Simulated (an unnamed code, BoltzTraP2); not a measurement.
# KLiBr2 (invented, CuAu-ordered zincblende type): band edges, effective masses and transport

How do electrons and holes move in KLiBr2 (invented, CuAu-ordered zincblende type)? Find the band edges, their curvature and the transport coefficients against doping.

Calculated with the unnamed code; DFT PBE, scalar-relativistic, plane waves, PAW.

## Step 1: The starting structure

It takes space group P-4m2 (No. 115, tetragonal). Conventional cell: a = 4.684 Å, b = 4.684 Å, c = 6.624 Å, α = 90.00°, β = 90.00°, γ = 90.00°. Li has 4 Br at 2.87 Å nearest. K has 4 Br at 2.87 Å nearest. Nearest to Br lie 2 K at 2.87 Å and 2 Li at 2.87 Å. Farther neighbours and most contacts between anions are not listed.

## Step 2: A first look on a coarse mesh

A coarse mesh with broad smearing shows cheaply whether there is a gap and how far the cell is from rest. The later settings follow from it.

Contents of input.yaml:

```yaml
crystal:
  lattice:
    - [4.68408, 0.0, 0.0]
    - [0.0, 4.68408, 0.0]
    - [0.0, 0.0, 6.62429]
  atoms:
    - { symbol: Li, position: [0.0, 0.0, 0.0] }
    - { symbol: K, position: [0.5, 0.5, 0.5] }
    - { symbol: Br, position: [0.0, 0.5, 0.25] }
    - { symbol: Br, position: [0.5, 0.0, 0.75] }
kpoints:
  mp_grid: { grid: [4, 4, 4] }
hamiltonian:
  xc: pbe
scf:
  occupations: { method: gaussian, width: 0.1 }
output:
  forces: true
  stress: true
  eigenvalues: true
```

Run with:

```console
dft run input.yaml --threads 2 --pin off --max-ram 5120MiB --backend cpu --events-out ev --progress --plain --runs-dir out
```

Numbers of over 12 decimals in the logs are rounded to 6 here.

What it wrote:

```text
Engine: dft, x86_64-unknown-linux-gnu
Pseudopotentials: kind: paw
Pseudopotential: Li, paw, valence charge 3, recommended cutoff 420 eV (normal), Li.paw
Pseudopotential: K, paw, valence charge 9, recommended cutoff 420 eV (normal), K.paw
Pseudopotential: Br, paw, valence charge 7, recommended cutoff 420 eV (normal), Br.paw
Functional definition: PBE
  parameter kappa = 0.804
  parameter beta = 0.066725
  exchange = pbe_x(kappa = kappa, mu = beta*pi^2/3)
  correlation = pbe_c(beta = beta)
Crystal: 4 atoms, lattice volume = 145.341 Å³
Basis set: ecut = 420 eV, 2839 PW (Γ), exchange–correlation on 64×64×90 points (8 copies of the dense FFT grid, shifted against one another)
Bands: 17, of which v1, the nominal top of the filled ones, is band 13 counted from 1 (12 counted from 0)
Symmetry: 8 space group operations
Space group: P-4m2 (ITA 115), of the structure as read, at distance tolerance 5.3e-5 Å
k-points: 18 of 64 (time reversal used)
Non-local potential: Li, projectors of the file, l = 0: 3, l = 1: 2, l = 2: 1
Non-local potential: K, projectors of the file, l = 0: 3, l = 1: 2, l = 2: 2
Non-local potential: Br, projectors of the file, l = 0: 2, l = 1: 2, l = 2: 2
PAW form: soft (Blöchl's): semilocal exchange-correlation on the pseudo side does not see the compensation charge
PAW one-centre angular grid: Li, 110 points (default); XC on 64 Gauss nodes
PAW one-centre angular grid: K, 110 points (default); XC on 64 Gauss nodes
PAW one-centre angular grid: Br, 110 points (default); XC on 64 Gauss nodes
Initial density: superposition of atomic densities (neutral atoms: chi_scale 0, normalization atom), corrected by the library's trained network
Initial wavefunctions: pseudopotential atomic-orbital guess
Functional: x = pbe(κ = 0.804, μ = 0.219515), c = pbe(β = 0.066725)
SCF iter   1: F=—  HF=-7314.554798 eV  |F-HF|=—  |Δ(HF+E_count)|=         —  Δρ=4.02e-4  dr2=2.95e-4  ethr=1.77e-3  ⟨swp⟩=7.2  Hψ=1809  notcnv=0
preconditioner: auto → Resta (q_TF=auto, 2.048 Å⁻¹)  ε∞=2.4  [insulator: Δε(μ)=4.389 eV  Ē_g=12.412 eV  σ=0.100 eV  W_gap=1.00  n_scr=20 (ndim 8)  ℏωp=14.4 eV  f_vac=0.166  D(μ)=0.00/eV (n_scr^D=0)  ε∞_Penn≈2.4]
SCF iter   2: F=—  HF=-7314.554220 eV  |F-HF|=—  |Δ(HF+E_count)|=   5.77e-4  Δρ=2.26e-4  dr2=1.31e-4  ethr=1.13e-6  ⟨swp⟩=3.3  Hψ=774  notcnv=0
SCF iter   3: F=—  HF=-7314.554315 eV  |F-HF|=—  |Δ(HF+E_count)|=   9.46e-5  Δρ=1.44e-4  dr2=4.76e-5  ethr=5.06e-7  ⟨swp⟩=2.0  Hψ=504  notcnv=0
SCF iter   4: F=—  HF=-7314.554314 eV  |F-HF|=—  |Δ(HF+E_count)|=   1.32e-6  Δρ=5.89e-5  dr2=8.24e-6  ethr=1.83e-7  ⟨swp⟩=2.0  Hψ=411  notcnv=0
SCF iter   5: F=—  HF=-7314.554315 eV  |F-HF|=—  |Δ(HF+E_count)|=   1.23e-6  Δρ=1.37e-5  dr2=3.92e-7  ethr=3.17e-8  ⟨swp⟩=2.0  Hψ=501  notcnv=0
SCF iter   6: F=-7314.554315 eV  HF=-7314.554315 eV  |F-HF|=2.95e-10  |Δ(HF+E_count)|=   3.10e-8  Δρ=2.51e-6  dr2=1.66e-8  ethr=3.85e-10  ⟨swp⟩=7.1  Hψ=1626  notcnv=0
SCF 1 converged in 6 iterations: F = -7314.554315 eV  dr2 = 1.66e-8
  greatest PAW one-centre occupation: 1.000 electrons in one spin orbital (limit 2), on the Li atom at site 0 (counted from 0), in its partial waves of l = 0
SCF converged after 6 iterations
Free energy (F): -7314.554315 eV
Harris-Foulkes:  -7314.554315 eV  (|F-HF|=2.95e-10)
Internal energy: -7314.554315 eV  (E = F + TS)
E sigma→0 (E₀):  -7314.554315 eV
Fermi energy:    1.653043 eV
--- Per-component energies (eV) ---
  E_band       = -275.604213
  E_kinetic    = 545.661770
  E_local      = -1451.395013  (includes V_loc(G=0)·N_el)
  E_nonlocal   = 120.376271
  E_hartree    = 481.401328
  E_xc         = -676.704723
  E_vxc        = -388.063493  (∫ρ·V_xc dr)
  E_paw        = -5296.206443  (= ΣΔE_a)
  E_vpaw       = -64.987283  (= ΣTr[D̂ρ^β])
  E_aug_tail   = 0.000007  (compensation charges beyond the density's cutoff)
  E_ewald      = -1037.687511
  E_smearing   = -0.000000  (= −TS)
  E_closure    = 0.000000  (closes the sum)
  Σ components = -7314.554315   (vs F -7314.554315, Δ=0.00e0)
--- Forces (eV/Å), atoms counted from 1 ---
  atom   1  Li    -0.00000000     0.00000000     0.00000000
  atom   2  K     -0.00000000     0.00000000     0.00000000
  atom   3  Br     0.00000000     0.00000000    -1.37012648
  atom   4  Br    -0.00000000    -0.00000000     1.37012648
  max |Σ_I F_I| component: 2.22e-16 eV/Å
--- Stress (GPa, compression-positive) ---
        1.976124       0.000000       0.000000
        0.000000       1.976124      -0.000000
        0.000000      -0.000000       1.943536
  P = ⅓ Tr σ = 1.9653 GPa (19.653 kbar)
--- Band table (eV; the first three rows and the last of 18) ---
  k-point 0: bands = [... 9 lower, -0.8479, -0.6724, -0.6263, -0.6263, 3.8466, 5.3189, 7.1438, 8.3360]
  k-point 1: bands = [... 9 lower, -0.8822, -0.8274, -0.5911, -0.5911, 4.2499, 5.4262, 7.2281, 8.2857]
  k-point 2: bands = [... 9 lower, -0.9096, -0.9096, -0.5628, -0.5628, 4.9953, 5.2132, 7.3900, 7.7121]
  k-point 17: bands = [... 9 lower, -1.0035, -0.8444, -0.8396, -0.8396, 6.0015, 6.0015, 7.2920, 7.6497]
```

It took 2.4 s on 2 threads of AMD EPYC 7R43, shared host; peak memory 0.38 GiB; 4.5 s of CPU time.

A gap read on the k-mesh alone can miss the band edges.

This step gave:

```yaml
free_energy: -7314.5543 eV
pressure: 1.965 GPa
energy_per_atom: -1828.6386 eV
volume_per_atom: 36.34 Å³
vbm_k: -0.5, -0.5, 0
cbm_k: 0, 0, 0
gap_on_the_ground_state_mesh: 4.387 eV
direct_gap_on_the_ground_state_mesh: 4.473 eV
```

Force by atom:

```csv
atom,x (eV/Å),y (eV/Å),z (eV/Å),size
Li1,0.00,0.00,0.00,0.00
K2,0.00,0.00,0.00,0.00
Br3,0.00,0.00,-1.37,1.37
Br4,0.00,0.00,1.37,1.37
```

The cell starts compressed (2.0 GPa), and the mesh shows a gap of 4.39 eV.

## Step 3: Rough relaxation

The start is far from rest, so a rough relaxation on the coarse mesh comes first.

input.yaml, as its differences from that of step 2:

```diff
@@ -20 +20,6 @@
   eigenvalues: true
+relax:
+  adjacent_minimum: "off"
+  f_tol: 0.05
+  max_steps: 80
+  cell: { stress_tol: 0.5 }
```

What it wrote:

```text
[...]
Crystal: 4 atoms, lattice volume = 145.341 Å³
Basis set: ecut = 420 eV, 2839 PW (Γ), exchange–correlation on 64×64×90 points (8 copies of the dense FFT grid, shifted against one another)
Bands: 17, of which v1, the nominal top of the filled ones, is band 13 counted from 1 (12 counted from 0)
Symmetry: 8 space group operations
[...]
k-points: 18 of 64 (time reversal used)
[...]
SCF iter   1: F=—  HF=-7314.554798 eV  |F-HF|=—  |Δ(HF+E_count)|=         —  Δρ=4.02e-4  dr2=2.95e-4  ethr=1.77e-3  ⟨swp⟩=7.2  Hψ=1809  notcnv=0
[...]
SCF iter   6: F=-7314.554315 eV  HF=-7314.554315 eV  |F-HF|=3.00e-10  |Δ(HF+E_count)|=   3.14e-8  Δρ=2.51e-6  dr2=1.66e-8  ethr=3.85e-10  ⟨swp⟩=7.1  Hψ=1614  notcnv=0
SCF 1 converged in 6 iterations: F = -7314.554315 eV  dr2 = 1.66e-8
[...]
relax step   1: F+E_penalty+E_count = -7314.55431480 eV  Δ(F+E_penalty+E_count) = +0.000e0 eV  max|allowed force component| = 1.370e0 eV/Å  Δτ_max = 0.0000 Å  P = +1.965 GPa  Ω = 145.341 Å³  (6 SCF iters, dr2 threshold 1.00e-7 eV, accepted)
Crystal: 4 atoms, lattice volume = 148.290 Å³
Basis set: ecut = 420 eV, 2887 PW (Γ), exchange–correlation on 64×64×90 points (8 copies of the dense FFT grid, shifted against one another)
[...]
iter 1 solved again at ethr=5.76e-5 eV; its pass at ethr=3.10e-3 eV (dr2=1.50e-2 eV) is discarded
[...]
SCF iter   5: F=-7314.981277 eV  HF=-7314.981277 eV  |F-HF|=3.79e-7  |Δ(HF+E_count)|=   5.84e-6  Δρ=1.24e-5  dr2=3.02e-7  ethr=1.54e-9  ⟨swp⟩=9.3  Hψ=1892  notcnv=0
SCF 2 converged in 5 iterations: F = -7314.981277 eV  dr2 = 3.02e-7
relax step   2: F+E_penalty+E_count = -7314.98127741 eV  Δ(F+E_penalty+E_count) = -4.270e-1 eV  max|allowed force component| = 7.184e-1 eV/Å  Δτ_max = 0.1950 Å  P = +0.529 GPa  Ω = 148.290 Å³  energy of the carried Pulay correction = -9.471e-5 eV  (5 SCF iters, dr2 threshold 4.00e-7 eV, accepted)
Crystal: 4 atoms, lattice volume = 146.950 Å³
Basis set: ecut = 420 eV, 2871 PW (Γ), exchange–correlation on 64×64×90 points (8 copies of the dense FFT grid, shifted against one another)
[...]
SCF iter   5: F=-7315.159767 eV  HF=-7315.159767 eV  |F-HF|=2.72e-7  |Δ(HF+E_count)|=   7.54e-6  Δρ=9.63e-6  dr2=1.59e-7  ethr=1.54e-9  ⟨swp⟩=9.1  Hψ=1895  notcnv=0
SCF 3 converged in 5 iterations: F = -7315.159767 eV  dr2 = 1.59e-7
relax step   3: F+E_penalty+E_count = -7315.15976724 eV  Δ(F+E_penalty+E_count) = -1.785e-1 eV  max|allowed force component| = 1.634e-1 eV/Å  Δτ_max = 0.1955 Å  P = +0.025 GPa  Ω = 146.950 Å³  energy of the carried Pulay correction = -5.191e-5 eV  (5 SCF iters, dr2 threshold 4.00e-7 eV, accepted)
[...]
relax step   4: F+E_penalty+E_count = -7315.17032343 eV  Δ(F+E_penalty+E_count) = -1.056e-2 eV  max|allowed force component| = 2.355e-2 eV/Å  Δτ_max = 0.0630 Å  P = +0.019 GPa  Ω = 145.787 Å³  energy of the carried Pulay correction = -1.445e-5 eV  (5 SCF iters, dr2 threshold 4.00e-7 eV, accepted)
Basis set: ecut = 420 eV, 2863 PW (Γ), exchange–correlation on 64×64×96 points (8 copies of the dense FFT grid, shifted against one another)
[...]
SCF iter   1: F=—  HF=-7315.170244 eV  |F-HF|=—  |Δ(HF+E_count)|=         —  Δρ=2.50e-5  dr2=4.90e-8  ethr=7.50e-7  ⟨swp⟩=3.3  Hψ=2792  notcnv=0
eigensolver tolerance schedule: the retry pair's looser diagonalisation over-reported the residual by 3981.41 of it (diagonalisation noise at 26.80 of the residual, at the tolerance the schedule requests for it); recorded, not acted on — ethr = c·dr2/N_el stays at c = 1.0e-1
[...]
SCF iter   2: F=—  HF=-7315.170295 eV  |F-HF|=—  |Δ(HF+E_count)|=   5.10e-5  Δρ=1.26e-5  dr2=1.14e-8  ethr=1.88e-10  ⟨swp⟩=3.2  Hψ=726  notcnv=0
SCF iter   3: F=-7315.170325 eV  HF=-7315.170324 eV  |F-HF|=1.05e-6  |Δ(HF+E_count)|=   2.86e-5  Δρ=2.48e-6  dr2=1.32e-9  ethr=1.54e-11  ⟨swp⟩=8.6  Hψ=1648  notcnv=0
SCF 5 converged in 3 iterations: F = -7315.170325 eV  dr2 = 1.32e-9
relax step   5: F+E_penalty+E_count = -7315.17032501 eV  Δ(F+E_penalty+E_count) = -1.573e-6 eV  max|allowed force component| = 2.356e-2 eV/Å  Δτ_max = 0.0000 Å  P = +0.018 GPa  Ω = 145.787 Å³  stress off target by 5.41e-2 GPa  SCF on the basis re-selected at this cell (its energy is not comparable with the rows above)  (3 SCF iters)
basis re-selected at this cell: Δ(F+E_penalty+E_count) = -1.573e-6 eV, ΔP = -0.000 GPa vs the last step (what re-selecting the basis moved, of the pressure what is left beyond the Pulay correction that the steps carried, after the strain that the cell walked since its last selection, with what the two solves' SCF thresholds leave and, on support functions, any second-order correction that the steps lacked; it is no measure of the basis error at this ecutwfc). The dense FFT grid was sized anew with the basis: this SCF ran on 32×32×48 points, the steps before it on 32×32×45, so part of this shift can come from that change (see relax.cell in the input reference). [rest of the remark cut]
SCF converged after 3 iterations
Free energy (F): -7315.170325 eV
[...]
Internal energy: -7315.170325 eV  (E = F + TS)
E sigma→0 (E₀):  -7315.170325 eV
Fermi energy:    1.777121 eV
[...]
--- Forces (eV/Å), atoms counted from 1 ---
  atom   1  Li     0.00000000     0.00000000     0.00000000
  atom   2  K      0.00000000     0.00000000     0.00000000
  atom   3  Br     0.00000000    -0.00000000     0.02355570
  atom   4  Br     0.00000000     0.00000000    -0.02355570
  max |Σ_I F_I| component: 6.25e-17 eV/Å
--- Stress (GPa, compression-positive) ---
        0.000384      -0.000000       0.000000
       -0.000000       0.000384       0.000000
        0.000000       0.000000       0.054095
  P = ⅓ Tr σ = 0.0183 GPa (0.183 kbar)
--- Band table (eV; the first three rows and the last of 18) ---
  k-point 0: bands = [... 9 lower, -1.0560, -0.4959, -0.3071, -0.3071, 3.8279, 5.3096, 6.9217, 8.1706]
  k-point 1: bands = [... 9 lower, -1.0697, -0.6533, -0.2912, -0.2912, 4.2542, 5.4844, 6.8784, 7.8159]
  k-point 2: bands = [... 9 lower, -1.0828, -0.8587, -0.2759, -0.2759, 4.9694, 5.4721, 6.6187, 7.7241]
  k-point 17: bands = [... 9 lower, -1.0846, -0.8514, -0.8514, -0.5490, 6.1963, 6.1963, 6.3758, 8.5512]
--- Relaxed structure (4 steps of the walk, 4 accepted, 1 SCFs on fresh bases) ---
  F+E_penalty+E_count = -7315.17032501 eV   max|allowed force component| = 2.356e-2 eV/Å   (the final SCF, on the basis selected at the relaxed cell)
  cell:  # Å, volume = 145.7871 Å³
    - [4.642889, 0, -6.1531685087749595e-18]
    - [0, 4.642889, 0]
    - [-8.701895061782225e-18, 0, 6.763049]
  atoms:
    - { symbol: Li, position: [0, 0, 0] }
    - { symbol: K, position: [0.5, 0.5, 0.500000] }
    - { symbol: Br, position: [2.6868086762226214e-18, 0.5, 0.181550] }
    - { symbol: Br, position: [0.5, 0, 0.818450] }
```

It took 14 s on 2 threads; peak memory 0.41 GiB; 26 s of CPU time.

Relaxation path:

```csv
step,energy less that of the first step (eV),largest force component (eV/Å),pressure (GPa),volume (Å³)
1,0.0000,1.3701,1.97,145.34
2,-0.4270,0.7184,0.53,148.29
3,-0.6055,0.1634,0.03,146.95
4,-0.6160,0.0235,0.02,145.79
5*,-0.6160,0.0236,0.02,145.79
```

Relaxation steps marked * repeat the geometry before them on a plane-wave basis chosen anew for their cell, so energy and pressure can jump there.

Forces are held to the 8 operations that the run works with; a distortion that breaks them can't arise in this run.

```csv
"conventional cell, symmetrised",before,after,change
a (Å),4.684,4.643,-0.9 %
b (Å),4.684,4.643,-0.9 %
c (Å),6.624,6.763,+2.1 %
volume (Å³/atom),36.34,36.45,+0.3 %
```

The atoms that moved most (Å, as changes of fractional coordinates times the final cell):

```csv
atom,dx,dy,dz,length
Br3,0.000,0.000,-0.463,0.463
Br4,0.000,0.000,0.463,0.463
```

Final coordinates:

```cif
data_structure
_symmetry_space_group_name_H-M 'P 1'
_symmetry_Int_Tables_number 1
_cell_length_a 4.6429
_cell_length_b 4.6429
_cell_length_c 6.7630
_cell_angle_alpha 90.000
_cell_angle_beta 90.000
_cell_angle_gamma 90.000
_cell_volume 145.79
loop_
_atom_site_label
_atom_site_type_symbol
_atom_site_fract_x
_atom_site_fract_y
_atom_site_fract_z
_atom_site_occupancy
Li1 Li 0.00000 0.00000 0.00000 1
K2 K 0.50000 0.50000 0.50000 1
Br3 Br 0.00000 0.50000 0.18155 1
Br4 Br 0.50000 0.00000 0.81845 1
```

Numbers from this step:

```
free energy                         : -7315.1703 eV
pressure                            : 0.01829 GPa
energy per atom                     : -1828.7926 eV
volume per atom                     : 36.45 Å³
VBM k                               : 0, 0, -0.5
gap on the ground-state mesh        : 4.104 eV
direct gap on the ground-state mesh : 4.135 eV
```

The relaxation ends with a largest force component of 0.024 eV/Å and a pressure of 0.02 GPa.

(Part 1 of 4 ends here.)

[Launcher and loader lines and one remark on files are left out of these logs.]

[Logs are printed without paths, hosts, clocks, repeated set-up lines and the standing remarks that a program may print on its own settings, such as how far it seeks lower states.]

[Hosts, paths, dates, database ids (printed as entryN), source tags and the programs' standing remarks are cut or masked in the printed files.]
